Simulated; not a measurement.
# Mo on Al(111), half in the top layer, both faces: core shifts and d bands

Aim: core-level shifts, shell centres and work function of Mo on Al(111), half in the top layer, both faces.

Calculated with an electronic-structure code; DFT, PBEsol, plane-wave PAW, default files, scalar-relativistic.

## 1. Starting point

The cell holds 5 atoms: 5 Al. Its edges and angles: a = 2.857 Å, b = 2.857 Å, c = 23.330 Å, α = 90.0°, β = 90.0°, γ = 60.0°. It derives from Al. Vacuum lies along c.

## 2. The clean face

The clean face is the reference for what the added atoms change.

input.yaml

```yaml
crystal:
  lattice:
    - [2.856711396, 0.0, 0.0]
    - [1.428355698, 2.4739846402, 0.0]
    - [0.0, 0.0, 23.3299803501]
  atoms:
    - { symbol: Al, position: [0.0, 0.0, 0.699956884] }
    - { symbol: Al, position: [0.666666667, 0.666666667, 0.599978442] }
    - { symbol: Al, position: [0.333333333, 0.333333333, 0.5] }
    - { symbol: Al, position: [0.0, 0.0, 0.400021558] }
    - { symbol: Al, position: [0.666666667, 0.666666667, 0.300043116] }
kpoints:
  mp_grid: { grid: [18, 18, 1] }
scf:
  occupations: { method: fermi_dirac, width: 0.05 }
  n_extra_bands: 12
hamiltonian:
  xc: pbesol
  pseudopotentials: { kind: paw }
output:
  forces: true
  write_potential: true
  volumetric_format: []
  efg: { contact_densities: true }
  dos:
    projected: true
    de: 0.05
    e_range: [-30, 12]
    method: { smearing: { sigma: 0.1, scheme: gaussian } }
relax:
  f_tol: 0.03
  max_steps: 50
  constraints: [{ sites: [2] }]
```

Launch:

```sh
dft run input.yaml --threads 4 --pin off --max-ram 12288MiB --backend cpu --events-out ev --progress --plain --runs-dir out
```

Numbers of over 12 decimals in the logs are rounded to 6 here.

Log:

```text
scf.n_extra_bands = 12 over 8 filled bands (N_el = 15.0): the run solves 20 bands
Engine: dft, x86_64-unknown-linux-gnu
Pseudopotentials: kind: paw
Pseudopotential: Al, paw, valence charge 3, recommended cutoff 420 eV (normal), Al.paw
Functional definition: PBEsol
  exchange = pbesol_x
  correlation = pbesol_c
Crystal: 5 atoms, lattice volume = 164.884 Å³
Basis set: ecut = 420 eV, 3233 PW (Γ), exchange–correlation on 40×40×320 points (8 copies of the dense FFT grid, shifted against one another)
Bands: 20, of which v1, the nominal top of the filled ones, is band 8 counted from 1 (7 counted from 0)
Symmetry: 12 space group operations
Space group: P-3m1 (ITA 164), of the structure as read, at distance tolerance 5.5e-5 Å
k-points: 37 of 324
Non-local potential: Al, projectors of the file, l = 0: 2, l = 1: 2, l = 2: 1
PAW form: soft (Blöchl's): semilocal exchange-correlation on the pseudo side does not see the compensation charge
PAW frozen core: Al, regenerated for the run's functional, and the local potential with it (the file was generated under x = pbe(κ = 0.804, μ = 0.219515), c = pbe(β = 0.066725))
PAW one-centre angular grid: Al, 110 points (default); XC on 64 Gauss nodes
Initial density: superposition of atomic densities (neutral atoms: chi_scale 0, normalization atom), corrected by the library's trained network
Initial wavefunctions: pseudopotential atomic-orbital guess
Functional: x = pbesol(κ = 0.804, μ = 0.123457), c = pbesol(β = 0.046)
SCF iter   1: F=—  HF=-2621.876658 eV  |F-HF|=—  |Δ(HF+E_count)|=         —  Δρ=1.30e-3  dr2=4.56e-2  ethr=1.77e-3  ⟨swp⟩=9.1  Hψ=5861  notcnv=0  defer=46
preconditioner: auto → LDOS  [metal: Δε(μ)=0.108 eV  Ē_g=8.796 eV  σ=0.050 eV  W_gap=0.49  n_scr=12 (ndim 8)  ℏωp=11.2 eV  f_vac=0.394  D(μ)=1.96/eV (n_scr^D=10)  β→1.0]
SCF iter   2: F=—  HF=-2621.875713 eV  |F-HF|=—  |Δ(HF+E_count)|=   9.45e-4  Δρ=3.78e-4  dr2=9.65e-4  ethr=3.04e-4  ⟨swp⟩=2.2  Hψ=1196  notcnv=0  defer=159
SCF iter   3: F=—  HF=-2621.875631 eV  |F-HF|=—  |Δ(HF+E_count)|=   8.16e-5  Δρ=7.68e-5  dr2=1.04e-4  ethr=6.44e-6  ⟨swp⟩=2.6  Hψ=880  notcnv=0  defer=163
iter 4 did not close the SCF: its close was put off for the readings that it lacked (scf_convergence_deferred on its scf_iter line)
SCF iter   4: F=-2621.875627 eV  HF=-2621.875630 eV  |F-HF|=2.42e-6  |Δ(HF+E_count)|=   1.83e-6  Δρ=1.75e-5  dr2=3.53e-6  ethr=6.92e-7  ⟨swp⟩=1.3  Hψ=653  notcnv=0  defer=163
iter 5 did not close the SCF: its close was put off for the readings that it lacked (scf_convergence_deferred on its scf_iter line)
SCF iter   5: F=-2621.875630 eV  HF=-2621.875630 eV  |F-HF|=7.52e-9  |Δ(HF+E_count)|=   5.02e-7  Δρ=2.82e-6  dr2=6.50e-8  ethr=2.36e-8  ⟨swp⟩=1.9  Hψ=735  notcnv=0  defer=162
SCF iter   6: F=-2621.875630 eV  HF=-2621.875630 eV  |F-HF|=1.42e-9  |Δ(HF+E_count)|=   3.92e-8  Δρ=8.80e-7  dr2=2.66e-9  ethr=4.33e-10  ⟨swp⟩=12.8  Hψ=5361  notcnv=0
SCF 1 converged in 6 iterations: F = -2621.875630 eV  dr2 = 2.66e-9
  greatest PAW one-centre occupation: 0.465 electrons in one spin orbital (limit 2), on the Al atom at site 4 (counted from 0), in its partial waves of l = 0
relax step   1: F+E_penalty+E_count = -2621.87563006 eV  Δ(F+E_penalty+E_count) = +0.000e0 eV  max|allowed force component| = 1.009e-1 eV/Å  Δτ_max = 0.0000 Å  (6 SCF iters, dr2 threshold 2.25e-5 eV, accepted)
Initial density: handed on by an earlier stage of this run
Initial wavefunctions: those handed on with the density
iter 1 solved again at ethr=1.98e-4 eV; its pass at ethr=3.10e-3 eV (dr2=2.98e-2 eV) is discarded
SCF iter   1: F=—  HF=-2621.879972 eV  |F-HF|=—  |Δ(HF+E_count)|=         —  Δρ=1.10e-3  dr2=3.18e-2  ethr=1.98e-4  ⟨swp⟩=1.9  Hψ=3111  notcnv=0  defer=188
preconditioner: auto → LDOS  [metal: Δε(μ)=0.063 eV  Ē_g=8.815 eV  σ=0.050 eV  W_gap=0.28  n_scr=12 (ndim 8)  ℏωp=11.2 eV  f_vac=0.394  D(μ)=1.75/eV (n_scr^D=10)  β→1.0]
SCF iter   2: F=—  HF=-2621.878044 eV  |F-HF|=—  |Δ(HF+E_count)|=   1.93e-3  Δρ=3.63e-4  dr2=2.15e-3  ethr=1.98e-4  ⟨swp⟩=1.8  Hψ=645  notcnv=0  defer=188
SCF iter   3: F=—  HF=-2621.877704 eV  |F-HF|=—  |Δ(HF+E_count)|=   3.41e-4  Δρ=7.45e-5  dr2=7.86e-5  ethr=1.43e-5  ⟨swp⟩=2.1  Hψ=830  notcnv=0  defer=188
SCF iter   4: F=—  HF=-2621.877692 eV  |F-HF|=—  |Δ(HF+E_count)|=   1.10e-5  Δρ=1.48e-5  dr2=2.57e-6  ethr=5.24e-7  ⟨swp⟩=1.4  Hψ=761  notcnv=0  defer=188
SCF iter   5: F=-2621.877693 eV  HF=-2621.877693 eV  |F-HF|=2.12e-8  |Δ(HF+E_count)|=   4.69e-7  Δρ=3.27e-6  dr2=4.84e-8  ethr=6.67e-10  ⟨swp⟩=14.0  Hψ=5482  notcnv=0
SCF 2 converged in 5 iterations: F = -2621.877693 eV  dr2 = 4.84e-8
relax step   2: F+E_penalty+E_count = -2621.87769295 eV  Δ(F+E_penalty+E_count) = -2.063e-3 eV  max|allowed force component| = 4.223e-2 eV/Å  Δτ_max = 0.0383 Å  (5 SCF iters, accepted)
SCF iter   1: F=—  HF=-2621.878275 eV  |F-HF|=—  |Δ(HF+E_count)|=         —  Δρ=3.05e-4  dr2=2.45e-3  ethr=1.61e-4  ⟨swp⟩=3.2  Hψ=1878  notcnv=0  defer=193
preconditioner: auto → LDOS  [metal: Δε(μ)=0.070 eV  Ē_g=8.793 eV  σ=0.050 eV  W_gap=0.32  n_scr=12 (ndim 8)  ℏωp=11.2 eV  f_vac=0.394  D(μ)=1.81/eV (n_scr^D=10)  β→1.0]
SCF iter   2: F=—  HF=-2621.878125 eV  |F-HF|=—  |Δ(HF+E_count)|=   1.49e-4  Δρ=9.43e-5  dr2=1.24e-4  ethr=1.64e-5  ⟨swp⟩=1.3  Hψ=1052  notcnv=0  defer=193
SCF iter   3: F=—  HF=-2621.878101 eV  |F-HF|=—  |Δ(HF+E_count)|=   2.40e-5  Δρ=2.12e-5  dr2=5.72e-6  ethr=8.25e-7  ⟨swp⟩=2.2  Hψ=838  notcnv=0  defer=193
SCF iter   4: F=—  HF=-2621.878081 eV  |F-HF|=—  |Δ(HF+E_count)|=   2.02e-5  Δρ=4.35e-6  dr2=2.26e-7  ethr=3.81e-8  ⟨swp⟩=1.2  Hψ=592  notcnv=0  defer=193
SCF iter   5: F=-2621.878081 eV  HF=-2621.878081 eV  |F-HF|=2.38e-10  |Δ(HF+E_count)|=   4.03e-8  Δρ=1.06e-6  dr2=3.54e-9  ethr=6.67e-10  ⟨swp⟩=13.3  Hψ=4604  notcnv=0
SCF 3 converged in 5 iterations: F = -2621.878081 eV  dr2 = 3.54e-9
relax step   3: F+E_penalty+E_count = -2621.87808130 eV  Δ(F+E_penalty+E_count) = -3.884e-4 eV  max|allowed force component| = 1.540e-4 eV/Å  Δτ_max = 0.0106 Å  (5 SCF iters, accepted)
NSCF: frozen V_eff on 37 k-points
the band table was solved once a step of the walk had ended and its energy, with any forces and stress, was formed, with the checks that follow a solve (5709 applications of the Hamiltonian). They found nothing against the state; the energy, forces and stress were not computed again (output.eigenvalues in the input reference)
WARN: The output density's exchange-correlation potential varies sharply where the density is thin. Do not read a vacuum level from v_tot or v_xc, or from such a field of the output density. On a cell that repeats whose density bears no net charge and no dipole along the vacuum's axis use v_es (v_loc + v_h of the components); under efield.dipole_correction with no amplitude use v_es + v_field, which holds any externa [...]
SCF converged after 5 iterations
Free energy (F): -2621.878081 eV
Harris-Foulkes:  -2621.878081 eV  (|F-HF|=2.38e-10)
Internal energy: -2621.862215 eV  (E = F + TS)
E sigma→0 (E₀):  -2621.870148 eV
Entropy (-TS):   -0.015867 eV (-3.173 meV/atom)
Fermi energy:    1.907292 eV
--- Per-component energies (eV) ---
  E_band       = -34.470992
  E_kinetic    = 110.747190
  E_local      = -2805.794133  (includes V_loc(G=0)·N_el)
  E_nonlocal   = 52.342929
  E_hartree    = 1384.571619
  E_xc         = -194.843048
  E_vxc        = -142.925544  (∫ρ·V_xc dr)
  E_paw        = -2273.423644  (= ΣΔE_a)
  E_vpaw       = -17.982277  (= ΣTr[D̂ρ^β])
  E_aug_tail   = -0.000013  (compensation charges beyond the density's cutoff)
  E_ewald      = 1104.441190
  E_core_change = 0.095695  (= ΣΔE_core)
  E_smearing   = -0.015867  (= −TS)
  E_closure    = 0.000000  (closes the sum)
  Σ components = -2621.878081   (vs F -2621.878081, Δ=0.00e0)
--- Forces (eV/Å), atoms counted from 1 ---
  atom   1  Al    -0.00000000     0.00000000    -0.00006703
  atom   2  Al    -0.00000000     0.00000000     0.00015399
  atom   3  Al    -0.00000000     0.00000000     0.00000000
  atom   4  Al     0.00000000    -0.00000000    -0.00015399
  atom   5  Al     0.00000000    -0.00000000     0.00006703
  max |Σ_I F_I| component: 1.16e-18 eV/Å
--- PAW observables at the nuclei: V_zz in 10²¹ V/m², potentials from the cell's mean, atoms counted from 1 ---
  atom   1  Al V_zz =    +1.338889   η = 0.0000   by run symmetry: allowed
            electrostatic potential = -1222.449434 V   contact ρ = 10047.159143 e/Å³
  atom   2  Al V_zz =    -0.340353   η = 0.0000   by run symmetry: allowed
            electrostatic potential = -1222.612626 V   contact ρ = 10045.598606 e/Å³
  atom   3  Al V_zz =    -0.237556   η = 0.0000   by run symmetry: allowed
            electrostatic potential = -1222.654880 V   contact ρ = 10045.516777 e/Å³
  atom   4  Al V_zz =    -0.340353   η = 0.0000   by run symmetry: allowed
            electrostatic potential = -1222.612626 V   contact ρ = 10045.598606 e/Å³
  atom   5  Al V_zz =    +1.338889   η = 0.0000   by run symmetry: allowed
            electrostatic potential = -1222.449434 V   contact ρ = 10047.159143 e/Å³
--- Band table (eV; the first three rows and the last of 37) ---
  k-point 0: bands = [... 4 lower, -3.6704, -1.6496, 0.8076, 3.1615, 5.0078, 6.1356, 6.3004, 8.3140, ... 8 higher]
  k-point 1: bands = [... 4 lower, -3.5972, -1.5798, 0.8772, 3.2301, 5.0784, 6.2076, 6.3721, 8.3797, ... 8 higher]
  k-point 2: bands = [... 4 lower, -3.3782, -1.3707, 1.0852, 3.4336, 5.2869, 6.4203, 6.5837, 8.5312, ... 8 higher]
  k-point 36: bands = [... 4 lower, -0.4739, -0.4739, 0.3526, 0.3526, 0.8659, 1.6386, 2.6057, 2.6057, ... 8 higher]
--- Relaxed structure (3 steps of the walk, 3 accepted, 0 SCFs on fresh bases) ---
  F+E_penalty+E_count = -2621.87808130 eV   max|allowed force component| = 1.540e-4 eV/Å
  atoms:
    - { symbol: Al, position: [-1.8502841315495654e-18, -1.110223025659133e-18, 0.699141] }
    - { symbol: Al, position: [0.666667, 0.666667, 0.598792] }
    - { symbol: Al, position: [0.333333, 0.333333, 0.500000] }
    - { symbol: Al, position: [0, -1.1102230256591321e-18, 0.401208] }
    - { symbol: Al, position: [0.666667, 0.666667, 0.300859] }
```

Elapsed: 3.7 s, on 4 threads of Intel Xeon Platinum 8488C (Sapphire Rapids), shared host; peak memory 0.55 GiB; 13 s of CPU time.

The steps of the relaxation:

```
step  energy less that of the first step (eV)  largest force component (eV/Å)
   1                                   0.0000                          0.1009
   2                                  -0.0021                          0.0422
   3                                  -0.0025                          0.0002
```

Forces are held to the 12 operations that the run works with; a distortion that breaks them can't arise in this run.

The atoms that moved most (Å):

```
atom     dx     dy      dz  length
 Al4  0.000  0.000   0.028   0.028
 Al2  0.000  0.000  -0.028   0.028
 Al5  0.000  0.000   0.019   0.019
 Al1  0.000  0.000  -0.019   0.019
```

The relaxed structure:

```xyz
5
Lattice="2.8567 0.0000 0.0000 1.4284 2.4740 0.0000 0.0000 0.0000 23.3300" Properties=species:S:1:pos:R:3
Al    0.0000    0.0000   16.3109
Al    2.8567    1.6493   13.9698
Al    1.4284    0.8247   11.6650
Al    0.0000    0.0000    9.3602
Al    2.8567    1.6493    7.0190
```

Numbers from this step:

```
free energy                                    : -2621.8781 eV
energy at zero smearing                        : -2621.8701 eV
smearing term TS                               : 0.01587 eV
Fermi energy                                   : 1.907 eV
symmetry operations                            : 12
zero of energy                                 : Fermi level
share of occupied states in no projected shell : 0.0159 of the occupied states in the window
DOS at the Fermi level                         : 1.859 states/eV/cell
work function, upper face                      : 4.162 eV
work function, lower face                      : 4.162 eV
```

The DOS has structure finer than the step of the table below, so its rows give means over 0.5 eV, whole bins alone (the curve runs from -12.6 to 5.88 eV). Peaks (eV: height): total -1.02: 2.97, 2.08: 3.36, 2.88: 3.71, 3.38: 4.15, 4.47: 3.99, 5.17: 4.07, 5.78: 4.24; Al 3p 2.08: 2.29, 2.88: 2.41, 3.38: 2.60, 4.58: 2.15, 5.17: 2.27, 5.47: 2.28, 5.78: 2.24; Al 3s -5.53: 0.851, -0.93: 0.942, -0.23: 0.839, 1.38: 0.864, 2.17: 0.875, 2.88: 0.835, 3.38: 0.910.

DOS against E, zero at the Fermi level; means over each step; values in states/eV/cell:

```
E (eV)   total   Al 3p   Al 3s
 -11.5       0       0       0
 -11.0  0.0972  0.0202  0.0769
 -10.5   0.316   0.120   0.196
 -10.0   0.543   0.265   0.278
  -9.5   0.631   0.361   0.268
  -9.0   0.778   0.465   0.312
  -8.5   0.815   0.507   0.307
  -8.0    1.01   0.656   0.349
  -7.5    1.14   0.731   0.404
  -7.0    1.13   0.730   0.400
  -6.5    1.37   0.906   0.454
  -6.0    1.06   0.700   0.352
  -5.5    1.73    1.10   0.616
  -5.0    1.38   0.858   0.506
  -4.5    1.64    1.08   0.550
  -4.0    1.48   0.978   0.480
  -3.5    1.92    1.34   0.555
  -3.0    2.02    1.47   0.518
  -2.5    1.88    1.45   0.394
  -2.0    1.75    1.27   0.438
  -1.5    1.77    1.26   0.470
  -1.0    2.24    1.44   0.724
  -0.5    2.11    1.35   0.671
   0.0    2.24    1.56   0.579
   0.5    2.28    1.49   0.667
   1.0    1.96    1.28   0.536
   1.5    2.69    1.68   0.792
   2.0    2.83    1.87   0.696
   2.5    1.94    1.25   0.483
   3.0    2.77    1.74   0.645
   3.5    3.16    1.94   0.695
   4.0    2.65    1.64   0.495
   4.5    3.68    1.99   0.585
   5.0    3.39    1.78   0.499
   5.5    3.53    1.91   0.460
```

Maxima picked by a test of local sharpness, so broad peaks and shoulders can be missing; peaks within 0.45 eV of a curve's cut are left out. Valence peaks, by row, the first 40 of 65 rows:

```
photon energy (eV)  binding energy (eV)  height (% of the maximum within 13 eV)  main shell  its share (%)
              21.2                  8.7                                   39.87       Al 3s          58.31
              21.2                  8.1                                   43.28       Al 3s          54.98
              21.2                 7.25                                   53.99       Al 3s           55.1
              21.2                 6.35                                    57.6       Al 3s          52.76
              21.2                 5.45                                    73.2       Al 3s           55.5
              21.2                  4.7                                   70.93       Al 3s          54.08
              21.2                 4.25                                   71.64       Al 3s          52.22
              21.2                  3.5                                   80.85       Al 3p          52.34
              21.2                 2.95                                   82.06       Al 3p          56.14
              21.2                 2.25                                   80.96       Al 3p           61.5
              21.2                  1.6                                    76.5       Al 3p          56.25
              21.2                 0.95                                     100       Al 3s          52.26
              21.2                  0.3                                   98.99       Al 3s          50.07
              40.8                  8.7                                   37.42       Al 3p          50.33
              40.8                  8.1                                   41.22       Al 3p          53.99
              40.8                 7.25                                    51.8       Al 3p          53.36
              40.8                 6.35                                   55.95       Al 3p          56.04
              40.8                 5.45                                   70.96       Al 3p          53.73
              40.8                 4.65                                   69.75       Al 3p          55.64
              40.8                 4.25                                    69.9       Al 3p          57.34
              40.8                  3.5                                   81.62       Al 3p          61.67
              40.8                 2.95                                   82.93       Al 3p          65.47
              40.8                 2.25                                    84.5       Al 3p          70.25
              40.8                  1.6                                   78.21       Al 3p           64.8
              40.8                 0.95                                     100       Al 3p          57.86
              40.8                  0.3                                   98.64       Al 3p          60.19
                60                  8.7                                      37       Al 3p           54.1
                60                  8.1                                   40.98       Al 3p          57.72
                60                 7.25                                   51.45       Al 3p           57.1
                60                 6.35                                    55.8       Al 3p          59.73
                60                 5.45                                   70.52       Al 3p          57.47
                60                 4.65                                   69.52       Al 3p          59.34
                60                 4.25                                   69.85       Al 3p          60.99
                60                  3.5                                   82.08       Al 3p          65.18
                60                 2.95                                   83.88       Al 3p          68.81
                60                 2.25                                   86.06       Al 3p          73.31
                60                  1.6                                   79.02       Al 3p          68.17
                60                 0.95                                     100       Al 3p          61.49
                60                  0.3                                   98.98       Al 3p          63.75
              1487                 8.75                                   42.91       Al 3s          84.77
```

The planar mean, electrostatic potential oscillates, so the rows of the table below give means over windows of 2.33 Å about each position, cut where the curve ends. Its maxima inside the range that stand out by 2 % of the span (Å: eV): 8.2: -0.410, 10.5: -0.581, 12.8: -0.581, 15.2: -0.410. Its minima: 7.0: -7.32, 9.3: -7.44, 11.7: -7.41, 14.0: -7.44, 16.3: -7.32.

From the Fermi level. Table of planar mean, electrostatic potential by z; means over each step:

z (Å), planar mean, electrostatic potential (eV) and a bar from the least value:
```
     1.17       4.16 ##############################
     3.50       4.14 ##############################
     5.83      -0.38 ###############
     8.16      -4.56 #
    10.48      -4.72 
    12.82      -4.72 
    15.14      -4.56 #
    17.48      -0.52 ##############
    19.80       4.14 ##############################
    22.13       4.16 ##############################
```

The spectra weight each projected shell by its atomic cross section (Dirac–Hartree–Slater) and angular factor, for unpolarised light with the analyser at 54.7° from the beam. Broadening, on top of any smearing of the DOS itself: a Gaussian of 0.3 eV and a Lorentzian of 0.05 eV plus 0.03 times the binding energy (full widths), Fermi edge at 77 K. Each atom is damped by exp[−depth/(λ cos θ)], θ = 0° from the normal, λ from the universal curve. Curves are cut 10 eV under the photon energy, above any shell that the free atom's threshold puts out of reach, or at the lower edge of the window: 11.2 eV at 21.2 eV, 12.7 eV at 40.8 eV, 12.7 eV at 60 eV, 12.7 eV at 1486.7 eV and 12.7 eV at 8047.8 eV. Dipole terms alone, which is rough above 3 keV; no background, satellites or final-state effects.

How the area divides among the shells (%):

```
shell  21.2 eV  40.8 eV  60 eV  1486.7 eV  8047.8 eV
Al 3s     51.8     42.2   38.6       81.0       95.4
Al 3p     48.2     57.8   61.4       19.0        4.6
```

At the Fermi level the DOS is 1.86 states/eV a cell, and on the broadened curves Al 3p holds 69 % of the total there.

(Continued in part 2 of 4.)

[Logs are printed without paths, hosts, clocks, repeated set-up lines and the standing remarks that a program may print on its own settings, such as how far it seeks lower states.]

[Hosts, paths, dates, database ids (printed as entryN), source tags and the programs' standing remarks are cut or masked in the printed files.]

[Maps of the electrostatic potential energy from the program leave out the sawtooth potential of an applied field or a dipole correction, so their vacuum need not be flat; work functions include it.]
